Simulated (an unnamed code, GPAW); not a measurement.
# Work function of a 7-layer slab of Nb(110) at several levels, part 2 of 3

Wanted: work functions and dipole of a 7-layer slab of Nb(110).

GPAW 26.7.0 and the unnamed code; unnamed-code plane waves; slab in vacuum with a dipole correction, relaxation (the session's first sound run).

So far, upper work function (eV): step 2 (relaxation) 4.50.

### Step 3. Plane waves, PBE

The work function is the vacuum plateau of the electrostatic potential less the Fermi level; a dipole layer lets the two faces have plateaus of their own.

This step: GPAW, PAW setups; slab in vacuum (GPAW 26.7.0).

The input, run.py:

```python
import json
import numpy as np
from ase import Atoms
from gpaw import GPAW, PW

slab = Atoms(
    ['Nb', 'Nb', 'Nb', 'Nb', 'Nb', 'Nb', 'Nb'],
    positions=[
        [0.00000, 0.00000, 7.00000],
        [2.33345, 0.00000, 9.33345],
        [0.00000, 0.00000, 11.66690],
        [2.33345, 0.00000, 14.01565],
        [0.00000, 0.00000, 16.35980],
        [2.33345, 0.00000, 18.72176],
        [0.00000, 0.00000, 20.97430]],
    cell=[[2.33345, -1.65, 0.0], [2.33345, 1.65, 0.0], [0.0, 0.0, 28.00071]],
    pbc=[True, True, False])

slab.calc = GPAW(mode=PW(400), xc='PBE', kpts={'size': (12, 12, 1), 'gamma': True},
                 occupations={'name': 'fermi-dirac', 'width': 0.1}, nbands='160%',
                 convergence={'density': 1e-05}, maxiter=200,
                 poissonsolver={'dipolelayer': 'xy'},
                 symmetry={'tolerance': 1e-3}, txt='slab.txt')
result = {}
energy = slab.get_potential_energy()
fermi = slab.calc.get_fermi_level()
v = slab.calc.get_electrostatic_potential().mean((0, 1)) - fermi
n = slab.calc.get_pseudo_density().mean((0, 1))
L = slab.cell[2, 2]
z = np.arange(len(v)) * L / len(v)
low, high = slab.positions[:, 2].min(), slab.positions[:, 2].max()
below, above = np.interp([low - 4.8, high + 4.8], z, v)
slopes = [np.interp(x, z, np.gradient(v, z)) for x in (low - 4.8, high + 4.8)]
eps = np.array([[slab.calc.get_eigenvalues(k, s) for k in range(len(slab.calc.get_ibz_k_points()))]
                for s in range(slab.calc.get_number_of_spins())]) - fermi
top, bottom = eps[eps < 0].max(), eps[eps > 0].min()
dipole = slab.get_dipole_moment()[2]
print(f'energy {energy:.4f} eV, Fermi level {fermi:.4f} eV, dipole {dipole:.5f} e A')
print(f'potential 4.8 A off the faces, from the Fermi level: lower {below:.4f} eV, upper {above:.4f} eV')
print(f'slope of the potential there: lower {slopes[0]:.5f}, upper {slopes[1]:.5f} eV/A')
print(f'nearest levels on the mesh: {top:.4f} and {bottom:.4f} eV')
print('magnetic moment', round(slab.get_magnetic_moment(), 3))
result.update(energy=energy, fermi=fermi, dipole=dipole, below=below, above=above, slopes=slopes, edges=[top, bottom],
              z=z.tolist(), v=v.tolist(), n=n.tolist(), positions=slab.positions.tolist(),
              forces=slab.get_forces(apply_constraint=False).tolist(), moments=slab.get_magnetic_moments().tolist())
json.dump(result, open('result.json', 'w'))
```

Run with:

```sh
OMP_NUM_THREADS=1 OPENBLAS_NUM_THREADS=1 python run.py
```

The log of the run:

```text
energy -70.3902 eV, Fermi level 4.9164 eV, dipole 0.00177 e A
potential 4.8 A off the faces, from the Fermi level: lower 4.5430 eV, upper 4.5019 eV
slope of the potential there: lower -0.00255, upper 0.00254 eV/A
nearest levels on the mesh: -0.0103 and 0.0028 eV
magnetic moment 0.0
```

This step gave:

```yaml
dipole_along_the_normal: 0.001767 e·Å
levels_nearest_the_fermi_level_on_the_mesh: -0.01026, 0.002847 eV from the Fermi level
lower_work_function: 4.543 eV
```

The electrostatic potential energy of an electron (without an applied field's), less the Fermi level, planar mean oscillates, so the rows of the table below give means over windows of 2.28 Å about each position, cut where the curve ends. Its maxima inside the range that stand out by 2 % of the span (Å: eV): 8.2: -1.10, 10.5: -1.16, 12.9: -1.04, 15.1: -1.11, 17.5: -0.940, 19.8: -1.80. Its minima: 6.9: -25.0, 9.3: -25.0, 11.7: -24.8, 14.0: -25.0, 16.4: -24.9, 18.8: -24.9, 20.9: -25.2.

Table of electrostatic potential energy of an electron (without an applied field's), less the Fermi level, planar mean by z; means over each step:

```
z (Å)  electrostatic potential energy of an electron (without an applied field's), less the Fermi level, planar mean (eV)
 1.14                                                                                                                4.54
 3.42                                                                                                                4.49
 5.70                                                                                                               -2.46
 7.98                                                                                                               -11.2
10.26                                                                                                               -11.2
12.54                                                                                                               -11.1
14.82                                                                                                               -11.2
17.10                                                                                                               -11.1
19.38                                                                                                               -11.9
21.66                                                                                                               -9.43
23.94                                                                                                                4.30
26.22                                                                                                                4.50
```

The pseudo valence density, planar mean oscillates, so the rows of the table below give means over windows of 2.28 Å about each position, cut where the curve ends. Its maxima inside the range that stand out by 2 % of the span (Å: e/Å³): 7.1: 1.55, 9.3: 1.56, 11.6: 1.55, 14.1: 1.51, 16.4: 1.56, 18.7: 1.54, 20.9: 1.57. Its minima: 8.1: 0.266, 10.6: 0.262, 12.9: 0.253, 15.1: 0.256, 17.6: 0.255, 19.9: 0.290.

The pseudo valence density, planar mean by z; means over each step:

```csv
z (Å),"pseudo valence density, planar mean (e/Å³)"
1.14,7.3e-6
3.42,0.00144
5.70,0.265
7.98,0.711
10.26,0.712
12.54,0.708
14.82,0.714
17.10,0.712
19.38,0.750
21.66,0.606
23.94,0.00553
26.22,3.1e-5
```

Force by atom:

```
atom  x (eV/Å)  y (eV/Å)  z (eV/Å)   size
 Nb1     0.000     0.000     0.348  0.348
 Nb2     0.000     0.000    -0.383  0.383
 Nb3     0.000     0.000     0.063  0.063
 Nb4     0.000     0.000    -0.001  0.001
 Nb5     0.000     0.000     0.003  0.003
 Nb6     0.000     0.000     0.010  0.010
 Nb7     0.000     0.000    -0.041  0.041
```

The potential is flat to 0.003 eV/Å where it is read, so the vacuum is wide enough. The geometry is the other program's minimum; here the largest force on a free atom is 0.041 eV/Å.

### Step 4. Self-consistent run: xc = "LDA"

The same geometry under LDA, to see how far the functional moves the levels against the vacuum.

run.py, as its differences from that of step 3:

```diff
@@ -18,3 +18,3 @@
 
-slab.calc = GPAW(mode=PW(400), xc='PBE', kpts={'size': (12, 12, 1), 'gamma': True},
+slab.calc = GPAW(mode=PW(400), xc='LDA', kpts={'size': (12, 12, 1), 'gamma': True},
                  occupations={'name': 'fermi-dirac', 'width': 0.1}, nbands='160%',
```

The log of the run:

```text
energy -77.4822 eV, Fermi level 4.6591 eV, dipole 0.00172 e A
potential 4.8 A off the faces, from the Fermi level: lower 4.7896 eV, upper 4.7495 eV
slope of the potential there: lower -0.00212, upper 0.00224 eV/A
nearest levels on the mesh: -0.0027 and 0.0004 eV
magnetic moment 0.0
```

This step gave:

* dipole along the normal: 0.001721 e·Å
* levels nearest the Fermi level on the mesh: -0.002660, 4.43e-4 eV from the Fermi level
* upper work function: 4.750 eV
* lower work function: 4.790 eV

The electrostatic potential energy of an electron (without an applied field's), less the Fermi level, planar mean oscillates, so the rows of the table below give means over windows of 2.28 Å about each position, cut where the curve ends. Its maxima inside the range that stand out by 2 % of the span (Å: eV): 8.2: -0.824, 10.5: -0.882, 12.9: -0.762, 15.1: -0.832, 17.5: -0.665, 19.8: -1.52. Its minima: 6.9: -24.8, 9.3: -24.8, 11.7: -24.6, 14.0: -24.7, 16.4: -24.7, 18.8: -24.6, 20.9: -24.9.

Table of electrostatic potential energy of an electron (without an applied field's), less the Fermi level, planar mean by z; means over each step:

```
z (Å)  electrostatic potential energy of an electron (without an applied field's), less the Fermi level, planar mean (eV)
 1.14                                                                                                                4.79
 3.42                                                                                                                4.74
 5.70                                                                                                               -2.20
 7.98                                                                                                               -10.9
10.26                                                                                                               -10.9
12.54                                                                                                               -10.8
14.82                                                                                                               -10.9
17.10                                                                                                               -10.8
19.38                                                                                                               -11.7
21.66                                                                                                               -9.18
23.94                                                                                                                4.56
26.22                                                                                                                4.75
```

The pseudo valence density, planar mean oscillates, so the rows of the table below give means over windows of 2.28 Å about each position, cut where the curve ends. Its maxima inside the range that stand out by 2 % of the span (Å: e/Å³): 7.1: 1.55, 9.3: 1.56, 11.6: 1.55, 14.1: 1.51, 16.4: 1.56, 18.7: 1.54, 20.9: 1.56. Its minima: 8.1: 0.266, 10.6: 0.262, 12.9: 0.253, 15.1: 0.256, 17.6: 0.255, 19.9: 0.290.

The pseudo valence density, planar mean by z; means over each step:

```
z (Å)  pseudo valence density, planar mean (e/Å³)
 1.14                                      6.1e-6
 3.42                                     0.00143
 5.70                                       0.265
 7.98                                       0.711
10.26                                       0.712
12.54                                       0.708
14.82                                       0.714
17.10                                       0.712
19.38                                       0.750
21.66                                       0.606
23.94                                     0.00551
26.22                                      2.8e-5
```

Force by atom:

```csv
atom,x (eV/Å),y (eV/Å),z (eV/Å),size
Nb1,0.000,0.000,0.835,0.835
Nb2,0.000,0.000,-0.386,0.386
Nb3,0.000,0.000,0.060,0.060
Nb4,0.000,0.000,0.002,0.002
Nb5,0.000,0.000,-0.013,0.013
Nb6,0.000,0.000,0.071,0.071
Nb7,0.000,0.000,-0.578,0.578
```

The upper face's work function is 4.750 eV, against 4.502 eV in the first plane-wave PBE run at this geometry.

### Step 5. OptPBE vdW: xc = "optPBE-vdW"

The same geometry under optPBE-vdW, to see how far the functional moves the levels against the vacuum (the van der Waals functionals take revPBE setups).

run.py, as its differences from that of step 4:

```diff
@@ -18,3 +18,3 @@
 
-slab.calc = GPAW(mode=PW(400), xc='LDA', kpts={'size': (12, 12, 1), 'gamma': True},
+slab.calc = GPAW(mode=PW(400), xc='optPBE-vdW', kpts={'size': (12, 12, 1), 'gamma': True},
                  occupations={'name': 'fermi-dirac', 'width': 0.1}, nbands='160%',
```

The log of the run:

```text
energy -163.5466 eV, Fermi level 4.8587 eV, dipole 0.00180 e A
potential 4.8 A off the faces, from the Fermi level: lower 4.7070 eV, upper 4.6651 eV
slope of the potential there: lower -0.00432, upper 0.00428 eV/A
nearest levels on the mesh: -0.0081 and 0.0001 eV
magnetic moment 0.0
```

Numbers from this step:

| Property | Result |
| --- | --- |
| dipole along the normal | 0.001804 e·Å |
| levels nearest the Fermi level on the mesh | -0.008112, 1.00e-4 eV from the Fermi level |
| upper work function | 4.665 eV |
| lower work function | 4.707 eV |

The electrostatic potential energy of an electron (without an applied field's), less the Fermi level, planar mean oscillates, so the rows of the table below give means over windows of 2.28 Å about each position, cut where the curve ends. Its maxima inside the range that stand out by 2 % of the span (Å: eV): 8.2: -1.17, 10.5: -1.23, 12.9: -1.11, 15.1: -1.18, 17.5: -1.01, 19.8: -1.87. Its minima: 6.9: -25.0, 9.3: -25.0, 11.7: -24.7, 14.0: -24.9, 16.4: -24.9, 18.8: -24.8, 20.9: -25.1.

The electrostatic potential energy of an electron (without an applied field's), less the Fermi level, planar mean by z; means over each step:

```csv
z (Å),"electrostatic potential energy of an electron (without an applied field's), less the Fermi level, planar mean (eV)"
1.14,4.71
3.42,4.65
5.70,-2.41
7.98,-11.2
10.26,-11.2
12.54,-11.1
14.82,-11.2
17.10,-11.1
19.38,-11.9
21.66,-9.39
23.94,4.44
26.22,4.67
```

The upper face's work function is 4.665 eV, against 4.502 eV in the first plane-wave PBE run at this geometry.

### Step 6. Self-consistent run: xc = "revPBE"

The same geometry under revPBE, to see how far the functional moves the levels against the vacuum.

run.py, as its differences from that of step 5:

```diff
@@ -18,3 +18,3 @@
 
-slab.calc = GPAW(mode=PW(400), xc='optPBE-vdW', kpts={'size': (12, 12, 1), 'gamma': True},
+slab.calc = GPAW(mode=PW(400), xc='revPBE', kpts={'size': (12, 12, 1), 'gamma': True},
                  occupations={'name': 'fermi-dirac', 'width': 0.1}, nbands='160%',
```

The log of the run:

```text
energy -67.6247 eV, Fermi level 4.9929 eV, dipole 0.00171 e A
potential 4.8 A off the faces, from the Fermi level: lower 4.4292 eV, upper 4.3895 eV
slope of the potential there: lower -0.00273, upper 0.00271 eV/A
nearest levels on the mesh: -0.0076 and 0.0039 eV
magnetic moment 0.0
```

This step gave:

```yaml
dipole_along_the_normal: 0.001711 e·Å
levels_nearest_the_fermi_level_on_the_mesh: -0.007611, 0.003934 eV from the Fermi level
upper_work_function: 4.390 eV
lower_work_function: 4.429 eV
```

The electrostatic potential energy of an electron (without an applied field's), less the Fermi level, planar mean oscillates, so the rows of the table below give means over windows of 2.28 Å about each position, cut where the curve ends. Its maxima inside the range that stand out by 2 % of the span (Å: eV): 8.2: -1.16, 10.5: -1.22, 12.9: -1.10, 15.1: -1.17, 17.5: -0.998, 19.8: -1.86. Its minima: 6.9: -25.1, 9.3: -25.1, 11.7: -24.8, 14.0: -25.0, 16.4: -25.0, 18.8: -24.9, 20.9: -25.2.

The electrostatic potential energy of an electron (without an applied field's), less the Fermi level, planar mean by z; means over each step:

z (Å), electrostatic potential energy of an electron (without an applied field's), less the Fermi level, planar mean (eV) and a bar from the least value:
```
     1.14        4.4 ##############################
     3.42        4.4 ##############################
     5.70       -2.5 #################
     7.98      -11.2 #
    10.26      -11.2 #
    12.54      -11.1 ##
    14.82      -11.2 #
    17.10      -11.2 ##
    19.38      -12.0 
    21.66       -9.5 #####
    23.94        4.2 ##############################
    26.22        4.4 ##############################
```

The upper face's work function is 4.390 eV, against 4.502 eV in the first plane-wave PBE run at this geometry.

### Step 7. Self-consistent run: xc = "RPBE"

The same geometry under RPBE, to see how far the functional moves the levels against the vacuum.

run.py, as its differences from that of step 6:

```diff
@@ -18,3 +18,3 @@
 
-slab.calc = GPAW(mode=PW(400), xc='revPBE', kpts={'size': (12, 12, 1), 'gamma': True},
+slab.calc = GPAW(mode=PW(400), xc='RPBE', kpts={'size': (12, 12, 1), 'gamma': True},
                  occupations={'name': 'fermi-dirac', 'width': 0.1}, nbands='160%',
```

The log of the run:

```text
energy -66.8968 eV, Fermi level 5.0139 eV, dipole 0.00174 e A
potential 4.8 A off the faces, from the Fermi level: lower 4.4117 eV, upper 4.3713 eV
slope of the potential there: lower -0.00295, upper 0.00294 eV/A
nearest levels on the mesh: -0.0071 and 0.0044 eV
magnetic moment 0.0
```

This step gave:

```yaml
dipole_along_the_normal: 0.001740 e·Å
levels_nearest_the_fermi_level_on_the_mesh: -0.007109, 0.004354 eV from the Fermi level
upper_work_function: 4.371 eV
lower_work_function: 4.412 eV
```

The upper face's work function is 4.371 eV, against 4.502 eV in the first plane-wave PBE run at this geometry.

### Step 8. Self-consistent run: xc = "vdW-DF2"

The same geometry under vdW-DF2, to see how far the functional moves the levels against the vacuum (the van der Waals functionals take revPBE setups).

run.py, as its differences from that of step 7:

```diff
@@ -18,3 +18,3 @@
 
-slab.calc = GPAW(mode=PW(400), xc='RPBE', kpts={'size': (12, 12, 1), 'gamma': True},
+slab.calc = GPAW(mode=PW(400), xc='vdW-DF2', kpts={'size': (12, 12, 1), 'gamma': True},
                  occupations={'name': 'fermi-dirac', 'width': 0.1}, nbands='160%',
```

The log of the run:

```text
energy -629.3814 eV, Fermi level 4.9493 eV, dipole 0.00182 e A
potential 4.8 A off the faces, from the Fermi level: lower 4.7869 eV, upper 4.7446 eV
slope of the potential there: lower -0.00397, upper 0.00399 eV/A
nearest levels on the mesh: -0.0034 and 0.0146 eV
magnetic moment 0.0
```

This step gave:

```yaml
dipole_along_the_normal: 0.001823 e·Å
levels_nearest_the_fermi_level_on_the_mesh: -0.003369, 0.01463 eV from the Fermi level
upper_work_function: 4.745 eV
lower_work_function: 4.787 eV
```

The upper face's work function is 4.745 eV, against 4.502 eV in the first plane-wave PBE run at this geometry.

### Step 9. Real-space grid: mode = "fd"

A real-space grid is a second complete basis, so it checks the plane-wave result.

run.py, as its differences from that of step 8:

```diff
@@ -3,3 +3,3 @@
 from ase import Atoms
-from gpaw import GPAW, PW
+from gpaw import GPAW
 
@@ -18,3 +18,3 @@
 
-slab.calc = GPAW(mode=PW(400), xc='vdW-DF2', kpts={'size': (12, 12, 1), 'gamma': True},
+slab.calc = GPAW(mode='fd', h=0.18, xc='PBE', kpts={'size': (12, 12, 1), 'gamma': True},
                  occupations={'name': 'fermi-dirac', 'width': 0.1}, nbands='160%',
```

The log of the run:

```text
energy -70.5428 eV, Fermi level -4.5218 eV, dipole 0.00173 e A
potential 4.8 A off the faces, from the Fermi level: lower 4.5412 eV, upper 4.5007 eV
slope of the potential there: lower -0.00235, upper 0.00233 eV/A
nearest levels on the mesh: -0.0107 and 0.0034 eV
magnetic moment 0.0
```

This step gave:

```
dipole along the normal                    : 0.001726 e·Å
levels nearest the Fermi level on the mesh : -0.01068, 0.003391 eV from the Fermi level
upper work function                        : 4.501 eV
lower work function                        : 4.541 eV
```

The upper face's work function is 4.501 eV, against 4.502 eV in the first plane-wave PBE run at this geometry.

### Step 10. Result by level

Results by setting:

| no. | run | upper work function (eV) | lower work function (eV) |
| --- | --- | --- | --- |
| 1 | pw | 4.502 | 4.543 |
| 2 | LDA | 4.750 | 4.790 |
| 3 | optPBE vdW | 4.665 | 4.707 |
| 4 | revPBE | 4.390 | 4.429 |
| 5 | RPBE | 4.371 | 4.412 |
| 6 | vdW DF2 | 4.745 | 4.787 |
| 7 | fd | 4.501 | 4.541 |

### Step 11. Atomic orbitals

Atom-centred orbitals end a few angstrom from the surface, which tests how much the density's tail matters.

run.py, as its differences from that of step 9:

```diff
@@ -18,4 +18,4 @@
 
-slab.calc = GPAW(mode='fd', h=0.18, xc='PBE', kpts={'size': (12, 12, 1), 'gamma': True},
-                 occupations={'name': 'fermi-dirac', 'width': 0.1}, nbands='160%',
+slab.calc = GPAW(mode='lcao', basis='dzp', h=0.18, xc='PBE', kpts={'size': (12, 12, 1), 'gamma': True},
+                 occupations={'name': 'fermi-dirac', 'width': 0.1}, nbands='120%',
                  convergence={'density': 1e-05}, maxiter=200,
```

The log of the run:

```text

```

The run was cut off at its time limit.

[end of part 2 of 3]

[Logs are printed without paths, hosts, clocks, repeated set-up lines and the standing remarks that a program may print on its own settings, such as how far it seeks lower states.]

[Hosts, paths, dates, database ids (printed as entryN), source tags and the programs' standing remarks are cut or masked in the printed files.]
